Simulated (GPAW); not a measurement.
# TlS (GaSe-type monolayer): G0W0 on several meshes in GPAW

How does the mesh move the gap of TlS (GaSe-type monolayer)?

Main program and level: GPAW 26.7.0; LDA and many-body steps on it, plane waves.

Most raw output is cut from this account.

## (1) Starting point

The cell holds 4 atoms: 2 Tl and 2 S. Its edges and angles: a = 3.899 Å, b = 3.899 Å, c = 15.900 Å, α = 90.0°, β = 90.0°, γ = 120.0°. Vacuum lies along c.

Coordinates:

```xyz
4
Lattice="3.8989 0.0000 0.0000 -1.9495 3.3765 0.0000 0.0000 0.0000 15.9000" Properties=species:S:1:pos:R:3
Tl    0.0000    2.2510    9.3390
Tl    0.0000    2.2510    6.5610
S     1.9495    1.1255   10.5586
S     1.9495    1.1255    5.3414
```

The structure was relaxed with LDA. The runs that relaxed it are not among those shown. Spin-orbit coupling is left out unless a step names it.

## (2) Empty states on the mesh, 6×6×1 mesh, 350 bands

This step: GPAW 26.7.0; DFT, LDA, plane waves, PAW.

The sums over transitions need many empty states on a uniform mesh; this step solves for them.

File run.py:

```python
import json
import numpy as np
from gpaw.mpi import world
from gpaw import GPAW

calc = GPAW('gs.gpw').fixed_density(kpts={'size': (6, 6, 1), 'gamma': True},
    parallel={'domain': 1, 'band': 1},
    txt='nscf.txt')
calc.diagonalize_full_hamiltonian(nbands=350)
calc.write('full.gpw', mode='all')
res = {}
kpts = calc.get_ibz_k_points()
res['kpts'] = kpts
res['eigenvalues'] = [calc.get_eigenvalues(kpt=k) for k in range(len(kpts))]
res['n_electrons'] = calc.get_number_of_electrons()

if world.rank == 0:
    with open('result.json', 'w') as f:
        json.dump(res, f, default=lambda x: x.tolist())
```

Run with:

```bash
mpirun -n 7 gpaw python run.py
```

Run time: 2 min. Hardware: 7 MPI ranks of Arm Neoverse V1, shared host; peak memory 10 GiB; 12 min of CPU time.

This step gave:

| Item | Value |
| --- | --- |
| gap | 1.018 eV |
| k of the valence top | 0.1667, 0, 0 |
| k of the conduction bottom | 0, 0, 0 |
| least direct gap | 1.096 eV |
| k points computed | 7 |
| lowest point of the top converged band, above the valence top | 76.3453 eV |

On this mesh the gap is 1.018 eV.

## (3) 6×6×1

G0W0 replaces the xc potential by the self-energy, built once from these orbitals. Only a window of levels is corrected, while the sums run over the empty bands that the input names.

This step: G0W0 on LDA, plane waves, PAW.

File run.py:

```python
import json
import numpy as np
from gpaw.mpi import world
from gpaw.response.g0w0 import G0W0

gw = G0W0('full.gpw',
    filename='gw',
    kpts=[0, 1],
    bands=(17, 21),
    ecut=24,
    nbands=55,
    truncation='2D',
    integrate_gamma='sphere',
    q0_correction=True,
    frequencies={'type': 'nonlinear', 'domega0': 0.15, 'omega2': 15.0},
    eta=0.1,
    nblocksmax=True)
gw.calculate()
res = {mode: {k: v for k, v in r.items() if k != 'sigma_eskwn'}
       for mode, r in gw.all_results.items()}

if world.rank == 0:
    with open('result.json', 'w') as f:
        json.dump(res, f, default=lambda x: x.tolist())
```

Run with:

```bash
mpirun -n 8 gpaw python run.py
```

It took 68 s on 8 MPI ranks; peak memory 2.8 GiB; 5.5 min of CPU time.

This step gave:

- G0W0 gap on the points computed: 2.299 eV
- least direct G0W0 gap on the computed points: 2.434 eV
- Z at the valence top: 0.7313
- Z at the conduction bottom: 0.7582
- starting gap on the mesh: 1.018 eV
- k of the valence top: 0.1667, 0, 0
- k of the conduction bottom: 0, 0, 0

The gap on the mesh goes from 1.02 eV to 2.30 eV, a correction of +1.28 eV.

## (4) Empty states on the mesh, 9×9×1 mesh, 65 bands

This step: DFT, LDA, plane waves, PAW.

File run.py:

```python
import json
import numpy as np
from gpaw.mpi import world
from gpaw import GPAW

calc = GPAW('gs.gpw').fixed_density(kpts={'size': (9, 9, 1), 'gamma': True},
    nbands=75,
    convergence={'bands': 65},
    txt='nscf.txt')
calc.write('full.gpw', mode='all')
res = {}
kpts = calc.get_ibz_k_points()
res['kpts'] = kpts
res['eigenvalues'] = [calc.get_eigenvalues(kpt=k) for k in range(len(kpts))]
res['n_electrons'] = calc.get_number_of_electrons()

if world.rank == 0:
    with open('result.json', 'w') as f:
        json.dump(res, f, default=lambda x: x.tolist())
```

Run with:

```bash
mpirun -n 8 gpaw python run.py
```

It took 31 s on 8 MPI ranks; peak memory 1.5 GiB; 3.8 min of CPU time.

Numbers from this step:

| Item | Value |
| --- | --- |
| gap | 1.021 eV |
| k of the valence top | 0.2222, -0.1111, 0 |
| k of the conduction bottom | 0, 0, 0 |
| least direct gap | 1.096 eV |
| k points computed | 12 |
| lowest point of the top converged band, above the valence top | 20.93 eV |

On this mesh the gap is 1.021 eV.

## (5) 9×9×1

This step: G0W0 on LDA, plane waves, PAW.

File run.py:

```python
import json
import numpy as np
from gpaw.mpi import world
from gpaw.response.g0w0 import G0W0

gw = G0W0('full.gpw',
    filename='gw',
    kpts=[0, 2],
    bands=(17, 21),
    ecut=24,
    nbands=55,
    truncation='2D',
    integrate_gamma='sphere',
    q0_correction=True,
    frequencies={'type': 'nonlinear', 'domega0': 0.15, 'omega2': 15.0},
    eta=0.1,
    nblocksmax=True)
gw.calculate()
res = {mode: {k: v for k, v in r.items() if k != 'sigma_eskwn'}
       for mode, r in gw.all_results.items()}

if world.rank == 0:
    with open('result.json', 'w') as f:
        json.dump(res, f, default=lambda x: x.tolist())
```

Run with:

```bash
mpirun -n 8 gpaw python run.py
```

Run time: 2.4 min. Hardware: 8 MPI ranks; peak memory 3.5 GiB; 9.8 min of CPU time.

This step gave:

| Quantity | Value |
| --- | --- |
| G0W0 gap on the points computed | 2.292 eV |
| least direct G0W0 gap on the computed points | 2.426 eV |
| Z at the valence top | 0.7378 |
| Z at the conduction bottom | 0.7646 |
| starting gap on the mesh | 1.021 eV |
| k of the valence top | 0.2222, -0.1111, 0 |
| k of the conduction bottom | 0, 0, 0 |

Against G0W0 in GPAW (6×6×1 mesh, 55 bands, screening to 24 eV, full frequency, Hilbert transform), the gap moves by −0.007 eV.

## (6) Side by side

Times are wall times on 8 MPI ranks of Arm Neoverse V1, shared host, good to a factor of about two.

```
  run   mesh  bands  screening cutoff (eV)  DFT gap (eV)  gap on the mesh (eV)  direct (eV)     time
6×6×1  6×6×1     55                     24         1.018                 2.299        2.434     68 s
9×9×1  9×9×1     55                     24         1.021                 2.292        2.426  2.4 min
```

## (7) What came out

| Item | Value |
| --- | --- |
| 6×6×1 | 2.299 eV |
| 9×9×1 | 2.292 eV |
| known limits | not at the basis limit; no spin-orbit coupling |

9×9×1: −0.007 eV against 6×6×1. Bands and cutoff are finite, so the gap is not at the basis limit. The miss can reach some tenths of an eV and take either sign; the mesh is an error of its own. These stock PAW sets were not made for GW. In the G0W0 runs levels were corrected at 2 k points alone, so a gap called «on the mesh» is the least over those, and an edge elsewhere would be missed. Mesh or cutoff lie under what a gap needs, so these runs test behaviour and cost; their gaps are not to be quoted. Where an edge is built on 6p states of lead, bismuth or thallium, scalar-relativistic gaps usually stand too wide, by a few tenths to over one eV. The many-body steps are scalar-relativistic: spin-orbit coupling is not in them.

[Paths, hosts, dates, memory and timing lines, banners, echoed tables and standing remarks are left out of the program output.]

[Logs are printed without paths, hosts, clocks, repeated set-up lines and the standing remarks that a program may print on its own settings, such as how far it seeks lower states.]

[Runs of the session that timed out or met a known fault of the program may be left out.]

[Hosts, paths, dates, database ids (printed as entryN), source tags and the programs' standing remarks are cut or masked in the printed files.]
